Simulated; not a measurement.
# Amorphous Si2O: valence band and core levels, part 5 of 8

How wide do site differences make the core lines of amorphous Si2O?

DFT, PBE, plane-wave PAW, scalar-relativistic; PAW set soft_1.

So far. Step 5 (Dynamics at 300 K): Beyond half the shortest lattice vector, 4.6 Å, g(r) counts periodic images.

## Step 6: Relaxation

The quenched cell is relaxed to a local minimum.

Input file input.yaml:

```yaml
crystal:
  lattice:
    - [9.1363297067, 0.0, 0.0]
    - [0.0, 9.1363297067, 0.0]
    - [0.0, 0.0, 9.1363297067]
  atoms:
    - { symbol: Si, position: [0.4999368723, 0.4842062822, 0.4545206603] }
    - { symbol: Si, position: [0.0309104626, 1.254295831, 0.9086799506] }
    - { symbol: Si, position: [0.8861064051, 0.6317144412, 0.6950285882] }
    - { symbol: Si, position: [0.1528513436, 0.1767942556, 0.7095330405] }
    - { symbol: Si, position: [1.0826209991, -0.1797582771, 0.2775084615] }
    - { symbol: Si, position: [-0.0250134497, 0.094584779, 0.2879332502] }
    - { symbol: Si, position: [0.7700903327, 0.8252215258, 0.0170142538] }
    - { symbol: Si, position: [0.9837564578, 0.5596906846, 0.2706199918] }
    - { symbol: Si, position: [0.8486784727, 0.5599526552, 0.0411610569] }
    - { symbol: Si, position: [1.0031891221, 0.4822661521, 0.5253076059] }
    - { symbol: Si, position: [0.2934790756, 0.4715993696, 0.6300854745] }
    - { symbol: Si, position: [0.6202867531, 0.9652808466, 0.6644181061] }
    - { symbol: Si, position: [0.4778877819, 0.7736869093, 0.5629430374] }
    - { symbol: Si, position: [0.9571466121, 1.2285424113, 0.5322248151] }
    - { symbol: Si, position: [0.1341397269, 0.7641516967, 0.7957628753] }
    - { symbol: Si, position: [1.0010887665, 0.951354376, -0.0460286071] }
    - { symbol: Si, position: [0.2701685727, 0.8973681423, 0.0041406108] }
    - { symbol: Si, position: [0.133670828, 0.2660786561, 0.1506909711] }
    - { symbol: Si, position: [0.0334233073, 0.5356000545, -0.119168036] }
    - { symbol: Si, position: [0.6862385589, 0.5486114094, 0.831168216] }
    - { symbol: Si, position: [0.7532549192, 1.3028410322, 1.0094305494] }
    - { symbol: Si, position: [0.7479445996, 1.0840998474, 0.149727183] }
    - { symbol: Si, position: [0.4530253107, 0.6293236298, 0.7876179421] }
    - { symbol: Si, position: [-0.126367244, 0.8881229916, 0.7255296806] }
    - { symbol: Si, position: [0.4764136877, 0.2629488726, 1.1851153282] }
    - { symbol: Si, position: [0.1437907646, 0.8297418171, 0.5364869638] }
    - { symbol: Si, position: [0.725316873, 0.2768006865, 0.6228813329] }
    - { symbol: Si, position: [0.5218908895, 0.8446322425, 0.94802448] }
    - { symbol: O, position: [0.3272312113, 0.8655857883, 0.5314912121] }
    - { symbol: O, position: [0.1164262415, 0.4222417455, 0.2323751668] }
    - { symbol: O, position: [-0.0318722598, -0.0787191992, 0.5697326418] }
    - { symbol: O, position: [0.5715645142, 0.3290560645, 1.049932455] }
    - { symbol: O, position: [0.2375549486, -0.1558155791, 0.1705771723] }
    - { symbol: O, position: [0.4614308571, 0.3907564738, 0.3070449929] }
    - { symbol: O, position: [0.7169217995, 0.3434364817, 0.8106732947] }
    - { symbol: O, position: [0.5363200635, 0.9808822525, 0.819453045] }
    - { symbol: O, position: [0.5799475968, 0.1268210279, 0.2418177827] }
    - { symbol: O, position: [0.6474825892, 0.4061437076, 0.5199033323] }
    - { symbol: O, position: [0.2940173168, 0.2850271761, 0.674156421] }
    - { symbol: O, position: [0.6162630046, 1.1369957623, 0.5950774857] }
    - { symbol: O, position: [0.3130773849, 0.2124500072, 1.1384129553] }
    - { symbol: O, position: [0.5323774646, 0.6601882497, 0.4263922712] }
kpoints:
  mp_grid: { grid: [2, 2, 2] }
scf:
  occupations: { method: fermi_dirac, width: 0.03 }
  n_extra_bands: 29
hamiltonian:
  xc: pbe
  pseudopotentials: { kind: paw, paw: { folder: soft_1 } }
output:
  forces: true
relax:
  f_tol: 0.05
  max_steps: 60
```

On the command line:

```
$ dft run input.yaml --threads 8 --pin off --max-ram 23552MiB --backend cpu --events-out ev --progress --plain --runs-dir out
```

Numbers of over 12 decimals in the logs are rounded to 6 here.

Log:

```text
[...]
Crystal: 42 atoms, lattice volume = 762.632 Å³
Basis set: ecut = 420 eV, 14939 PW (Γ), exchange–correlation on 128×128×128 points (8 copies of the dense FFT grid, shifted against one another)
Bands: 127, of which v1, the nominal top of the filled ones, is band 98 counted from 1 (97 counted from 0)
Symmetry: 1 space group operations
[...]
k-points: 8
[...]
SCF iter   1: F=—  HF=-25754.579709 eV  |F-HF|=—  |Δ(HF+E_count)|=         —  Δρ=4.95e-2  dr2=2.80e1  ethr=3.10e-3  ⟨swp⟩=8.9  Hψ=5798  notcnv=0  defer=69
[...]
SCF iter   8: F=-25748.774992 eV  HF=-25748.774998 eV  |F-HF|=6.30e-6  |Δ(HF+E_count)|=   2.65e-5  Δρ=5.59e-5  dr2=2.55e-5  ethr=3.19e-8  ⟨swp⟩=3.0  Hψ=4055  notcnv=0
SCF 1 converged in 8 iterations: F = -25748.774992 eV  dr2 = 2.55e-5
[...]
relax step   1: F+E_penalty+E_count = -25748.77499174 eV  Δ(F+E_penalty+E_count) = +0.000e0 eV  max|allowed force component| = 1.625e0 eV/Å  Δτ_max = 0.0000 Å  (8 SCF iters, dr2 threshold 6.25e-5 eV, accepted)
[...]
SCF iter   6: F=-25750.432895 eV  HF=-25750.432899 eV  |F-HF|=3.60e-6  |Δ(HF+E_count)|=   1.24e-5  Δρ=4.32e-5  dr2=1.77e-5  ethr=5.10e-8  ⟨swp⟩=3.0  Hψ=3979  notcnv=0
SCF 2 converged in 6 iterations: F = -25750.432895 eV  dr2 = 1.77e-5
relax step   2: F+E_penalty+E_count = -25750.43289497 eV  Δ(F+E_penalty+E_count) = -1.658e0 eV  max|allowed force component| = 1.301e0 eV/Å  Δτ_max = 0.1948 Å  (6 SCF iters, dr2 threshold 1.00e-4 eV, accepted)
SCF iter   1: F=—  HF=-25751.186185 eV  |F-HF|=—  |Δ(HF+E_count)|=         —  Δρ=7.03e-3  dr2=4.83e-1  ethr=2.10e-3  ⟨swp⟩=5.4  Hψ=3161  notcnv=0  defer=20
[...]
SCF iter   6: F=-25751.099883 eV  HF=-25751.099900 eV  |F-HF|=1.73e-5  |Δ(HF+E_count)|=   1.78e-6  Δρ=5.69e-5  dr2=3.22e-5  ethr=5.10e-8  ⟨swp⟩=3.0  Hψ=3870  notcnv=0
SCF 3 converged in 6 iterations: F = -25751.099883 eV  dr2 = 3.22e-5
relax step   3: F+E_penalty+E_count = -25751.09988275 eV  Δ(F+E_penalty+E_count) = -6.670e-1 eV  max|allowed force component| = 8.771e-1 eV/Å  Δτ_max = 0.2000 Å  (6 SCF iters, dr2 threshold 1.00e-4 eV, accepted)
[... from here on, the SCF cycles and remarks between the steps are left out ...]
relax step   4: F+E_penalty+E_count = -25751.40590325 eV  Δ(F+E_penalty+E_count) = -3.060e-1 eV  max|allowed force component| = 4.058e-1 eV/Å  Δτ_max = 0.2000 Å  (6 SCF iters, dr2 threshold 1.00e-4 eV, accepted)
relax step   5: F+E_penalty+E_count = -25751.47286972 eV  Δ(F+E_penalty+E_count) = -6.697e-2 eV  max|allowed force component| = 2.970e-1 eV/Å  Δτ_max = 0.1730 Å  (6 SCF iters, dr2 threshold 3.53e-5 eV, accepted)
relax step   6: F+E_penalty+E_count = -25751.55435598 eV  Δ(F+E_penalty+E_count) = -8.149e-2 eV  max|allowed force component| = 6.823e-1 eV/Å  Δτ_max = 0.2000 Å  (8 SCF iters, dr2 threshold 1.89e-5 eV, accepted)
relax step   7: F+E_penalty+E_count = -25751.63248761 eV  Δ(F+E_penalty+E_count) = -7.813e-2 eV  max|allowed force component| = 5.433e-1 eV/Å  Δτ_max = 0.1401 Å  (6 SCF iters, dr2 threshold 1.00e-4 eV, accepted)
relax step   8: F+E_penalty+E_count = -25751.68231401 eV  Δ(F+E_penalty+E_count) = -4.983e-2 eV  max|allowed force component| = 4.449e-1 eV/Å  Δτ_max = 0.0899 Å  (5 SCF iters, dr2 threshold 1.00e-4 eV, accepted)
relax step   9: F+E_penalty+E_count = -25751.75311821 eV  Δ(F+E_penalty+E_count) = -7.080e-2 eV  max|allowed force component| = 4.077e-1 eV/Å  Δτ_max = 0.1100 Å  (6 SCF iters, dr2 threshold 1.00e-4 eV, accepted)
relax step  10: F+E_penalty+E_count = -25751.83757526 eV  Δ(F+E_penalty+E_count) = -8.446e-2 eV  max|allowed force component| = 4.232e-1 eV/Å  Δτ_max = 0.1952 Å  (6 SCF iters, dr2 threshold 1.00e-4 eV, accepted)
relax step  11: F+E_penalty+E_count = -25751.88347999 eV  Δ(F+E_penalty+E_count) = -4.590e-2 eV  max|allowed force component| = 4.214e-1 eV/Å  Δτ_max = 0.2000 Å  (7 SCF iters, dr2 threshold 1.00e-4 eV, accepted)
relax step  12: F+E_penalty+E_count = -25751.95183903 eV  Δ(F+E_penalty+E_count) = -6.836e-2 eV  max|allowed force component| = 1.757e-1 eV/Å  Δτ_max = 0.0936 Å  (5 SCF iters, dr2 threshold 1.00e-4 eV, accepted)
relax step  13: F+E_penalty+E_count = -25751.83231276 eV  Δ(F+E_penalty+E_count) = +1.195e-1 eV  max|allowed force component| = 5.802e-1 eV/Å  Δτ_max = 0.2000 Å  (9 SCF iters, dr2 threshold 5.37e-6 eV, rejected (line search))
relax step  14: F+E_penalty+E_count = -25751.97203877 eV  Δ(F+E_penalty+E_count) = -2.020e-2 eV  max|allowed force component| = 1.400e-1 eV/Å  Δτ_max = 0.1000 Å  (10 SCF iters, accepted)
relax step  15: F+E_penalty+E_count = -25751.98308233 eV  Δ(F+E_penalty+E_count) = -1.104e-2 eV  max|allowed force component| = 7.553e-2 eV/Å  Δτ_max = 0.0472 Å  (7 SCF iters, dr2 threshold 3.41e-6 eV, accepted)
relax step  16: F+E_penalty+E_count = -25751.97742927 eV  Δ(F+E_penalty+E_count) = +5.653e-3 eV  max|allowed force component| = 1.820e-1 eV/Å  Δτ_max = 0.1130 Å  (9 SCF iters, rejected (line search))
relax step  17: F+E_penalty+E_count = -25751.98639397 eV  Δ(F+E_penalty+E_count) = -3.312e-3 eV  max|allowed force component| = 9.811e-2 eV/Å  Δτ_max = 0.0565 Å  (9 SCF iters, accepted)
relax step  18: F+E_penalty+E_count = -25751.99196770 eV  Δ(F+E_penalty+E_count) = -5.574e-3 eV  max|allowed force component| = 4.768e-2 eV/Å  Δτ_max = 0.0184 Å  (6 SCF iters, dr2 threshold 2.80e-6 eV, accepted)
[...]
SCF iter   4: F=-25751.991968 eV  HF=-25751.991968 eV  |F-HF|=5.51e-8  |Δ(HF+E_count)|=   2.62e-8  Δρ=1.77e-6  dr2=6.90e-8  ethr=5.10e-11  ⟨swp⟩=3.0  Hψ=3888  notcnv=0
SCF 19 converged in 4 iterations: F = -25751.991968 eV  dr2 = 6.90e-8
relax step  19: F+E_penalty+E_count = -25751.99196834 eV  Δ(F+E_penalty+E_count) = -6.401e-7 eV  max|allowed force component| = 4.772e-2 eV/Å  Δτ_max = 0.0000 Å  (4 SCF iters, accepted)
SCF converged after 4 iterations
Free energy (F): -25751.991968 eV
[...]
Internal energy: -25751.975369 eV  (E = F + TS)
E sigma→0 (E₀):  -25751.983669 eV
Entropy (-TS):   -0.016600 eV (-0.395 meV/atom)
Fermi energy:    5.142570 eV
[...]
--- Forces (eV/Å), atoms counted from 1 ---
  atom   1  Si    -0.00459285    -0.03770247    -0.02517619
  atom   2  Si     0.00444522    -0.01978274    -0.00108839
  atom   3  Si     0.00198174     0.00754341     0.00430123
  atom   4  Si    -0.00378319     0.03681719    -0.01214022
  atom   5  Si    -0.01362213     0.01985819    -0.00107180
  atom   6  Si     0.00792858    -0.01088850     0.00252918
  atom   7  Si     0.01445006     0.00065377    -0.00102395
  atom   8  Si    -0.00628015     0.01350250    -0.00886131
  atom   9  Si    -0.00614334    -0.00981681    -0.00133509
  atom  10  Si     0.00273572    -0.00834936     0.00204056
  atom  11  Si    -0.02094826     0.00888574    -0.00288455
  atom  12  Si    -0.01464027     0.00563823    -0.01183729
  atom  13  Si    -0.02415363     0.00800597     0.00528974
  atom  14  Si     0.00370255    -0.00211813     0.00674674
  atom  15  Si     0.00686505     0.00352235     0.01105586
  atom  16  Si    -0.02193996     0.00282761     0.01065764
  atom  17  Si     0.01406978     0.00372536     0.02179391
  atom  18  Si     0.02799659    -0.00402292     0.00533626
  atom  19  Si     0.00070152    -0.00459082    -0.00562884
  atom  20  Si    -0.02038010    -0.01746561    -0.00232729
  atom  21  Si     0.00396570    -0.00741342     0.01008179
  atom  22  Si    -0.00228884     0.01135478     0.01162828
  atom  23  Si     0.00067845     0.00161563    -0.01024240
  atom  24  Si    -0.03545820    -0.01427057     0.02254328
  atom  25  Si    -0.04080346    -0.00962393     0.00371251
  atom  26  Si     0.00307674    -0.01197239     0.00514791
  atom  27  Si    -0.00056700    -0.00490712    -0.00753189
  atom  28  Si    -0.00444964     0.00924719    -0.00450804
  atom  29  O      0.01380020    -0.00973379     0.00492269
  atom  30  O      0.00339295    -0.01204580    -0.01197427
  atom  31  O      0.03491515     0.04020106    -0.02622341
  atom  32  O      0.01997658    -0.00436053    -0.04723434
  atom  33  O      0.00125636    -0.01803930    -0.02237241
  atom  34  O      0.02886234    -0.00221798     0.00369366
  atom  35  O     -0.01236339     0.00629487     0.01195516
  atom  36  O     -0.00402852    -0.01940725     0.00786720
  atom  37  O     -0.00276203    -0.00972315    -0.00623249
  atom  38  O     -0.02055620     0.01922864    -0.00323924
  atom  39  O      0.00424653    -0.03780372     0.01616864
  atom  40  O      0.04270050     0.01905506     0.02150575
  atom  41  O     -0.00177241     0.01059732     0.01377765
  atom  42  O      0.02019376     0.04771669     0.01004305
  max |Σ_I F_I| component: 4.08e-4 eV/Å
--- Relaxed structure (19 steps of the walk, 17 accepted, 0 SCFs on fresh bases) ---
  F+E_penalty+E_count = -25751.99196834 eV   max|allowed force component| = 4.772e-2 eV/Å
  atoms:
    - { symbol: Si, position: [0.475318, 0.489350, 0.455777] }
    - { symbol: Si, position: [0.00870831, 1.267751, 0.930362] }
    - { symbol: Si, position: [0.884596, 0.617028, 0.689583] }
    - { symbol: Si, position: [0.126157, 0.185653, 0.713089] }
    - { symbol: Si, position: [1.091145, -0.178174, 0.285025] }
    - { symbol: Si, position: [-0.017496, 0.095217, 0.296359] }
    - { symbol: Si, position: [0.753298, 0.847260, 0.067169] }
    - { symbol: Si, position: [0.998771, 0.565505, 0.254454] }
    - { symbol: Si, position: [0.830102, 0.592016, 0.057433] }
    - { symbol: Si, position: [1.001372, 0.487357, 0.497527] }
    - { symbol: Si, position: [0.248120, 0.463363, 0.586573] }
    - { symbol: Si, position: [0.649275, 0.965453, 0.664987] }
    - { symbol: Si, position: [0.490751, 0.785045, 0.576224] }
    - { symbol: Si, position: [0.947640, 1.236057, 0.524178] }
    - { symbol: Si, position: [0.219711, 0.647862, 0.771028] }
    - { symbol: Si, position: [0.972402, 0.964520, -0.051417] }
    - { symbol: Si, position: [0.237040, 0.870489, -0.015456] }
    - { symbol: Si, position: [0.136242, 0.266490, 0.155057] }
    - { symbol: Si, position: [0.025455, 0.530831, -0.113807] }
    - { symbol: Si, position: [0.690386, 0.529139, 0.828911] }
    - { symbol: Si, position: [0.746283, 1.276287, 0.995908] }
    - { symbol: Si, position: [0.744700, 1.081580, 0.175167] }
    - { symbol: Si, position: [0.471877, 0.657912, 0.804677] }
    - { symbol: Si, position: [-0.103793, 0.877586, 0.718520] }
    - { symbol: Si, position: [0.482340, 0.272324, 1.186402] }
    - { symbol: Si, position: [0.169280, 0.806080, 0.543752] }
    - { symbol: Si, position: [0.710165, 0.277805, 0.612912] }
    - { symbol: Si, position: [0.521308, 0.865481, 0.944464] }
    - { symbol: O, position: [0.337167, 0.879550, 0.542373] }
    - { symbol: O, position: [0.129114, 0.442525, 0.206544] }
    - { symbol: O, position: [0.031498, -0.085745, 0.596574] }
    - { symbol: O, position: [0.570485, 0.326480, 1.038590] }
    - { symbol: O, position: [0.229420, -0.172331, 0.162539] }
    - { symbol: O, position: [0.470443, 0.414829, 0.293824] }
    - { symbol: O, position: [0.699362, 0.333914, 0.798521] }
    - { symbol: O, position: [0.562367, 0.998487, 0.822612] }
    - { symbol: O, position: [0.584173, 0.138611, 0.254144] }
    - { symbol: O, position: [0.613168, 0.410156, 0.541794] }
    - { symbol: O, position: [0.263291, 0.294237, 0.656292] }
    - { symbol: O, position: [0.622352, 1.125395, 0.585013] }
    - { symbol: O, position: [0.313290, 0.220002, 1.151542] }
    - { symbol: O, position: [0.517385, 0.665426, 0.440178] }
```

Elapsed: 89 s, on 8 threads of Arm Neoverse V2, shared host; peak memory 3.6 GiB; 11 min of CPU time.

The steps of the relaxation:

| step | energy less that of the first step (eV) | largest force component (eV/Å) |
| --- | --- | --- |
| 1 | 0.0000 | 1.6247 |
| 2 | -1.6579 | 1.3008 |
| 3 | -2.3249 | 0.8771 |
| 4 | -2.6309 | 0.4058 |
| 5 | -2.6979 | 0.2970 |
| 6 | -2.7794 | 0.6823 |
| 7 | -2.8575 | 0.5433 |
| 8 | -2.9073 | 0.4449 |
| 9 | -2.9781 | 0.4077 |
| 10 | -3.0626 | 0.4232 |
| 11 | -3.1085 | 0.4214 |
| 12 | -3.1768 | 0.1757 |
| 13 | -3.0573 | 0.5802 |
| 14 | -3.1970 | 0.1400 |
| 15 | -3.2081 | 0.0755 |
| 16 | -3.2024 | 0.1820 |
| 17 | -3.2114 | 0.0981 |
| 18 | -3.2170 | 0.0477 |
| 19 | -3.2170 | 0.0477 |

Relaxation steps 13, 16 were tried and not accepted.

The atoms that moved most (Å):

| atom | dx | dy | dz | length |
| --- | --- | --- | --- | --- |
| Si15 | 0.782 | -1.062 | -0.226 | 1.338 |
| O31 | 0.579 | -0.064 | 0.245 | 0.632 |
| Si11 | -0.414 | -0.075 | -0.398 | 0.579 |
| Si7 | -0.153 | 0.201 | 0.458 | 0.524 |
| Si17 | -0.303 | -0.246 | -0.179 | 0.429 |
| O38 | -0.314 | 0.037 | 0.200 | 0.374 |
| Si9 | -0.170 | 0.293 | 0.149 | 0.370 |
| Si23 | 0.172 | 0.261 | 0.156 | 0.350 |

This step gave:

- free energy: -25751.9920 eV
- energy at zero smearing: -25751.9837 eV
- smearing term TS: 0.01660 eV
- Fermi energy: 5.143 eV

The relaxation ends 77 meV an atom lower, with a largest force component of 0.048 eV/Å.

(Continued in part 6 of 8.)

[Logs are printed without paths, hosts, clocks, repeated set-up lines and the standing remarks that a program may print on its own settings, such as how far it seeks lower states.]

[Hosts, paths, dates, database ids (printed as entryN), source tags and the programs' standing remarks are cut or masked in the printed files.]

[Maps of the electrostatic potential energy from the program leave out the sawtooth potential of an applied field or a dipole correction, so their vacuum need not be flat; work functions include it.]
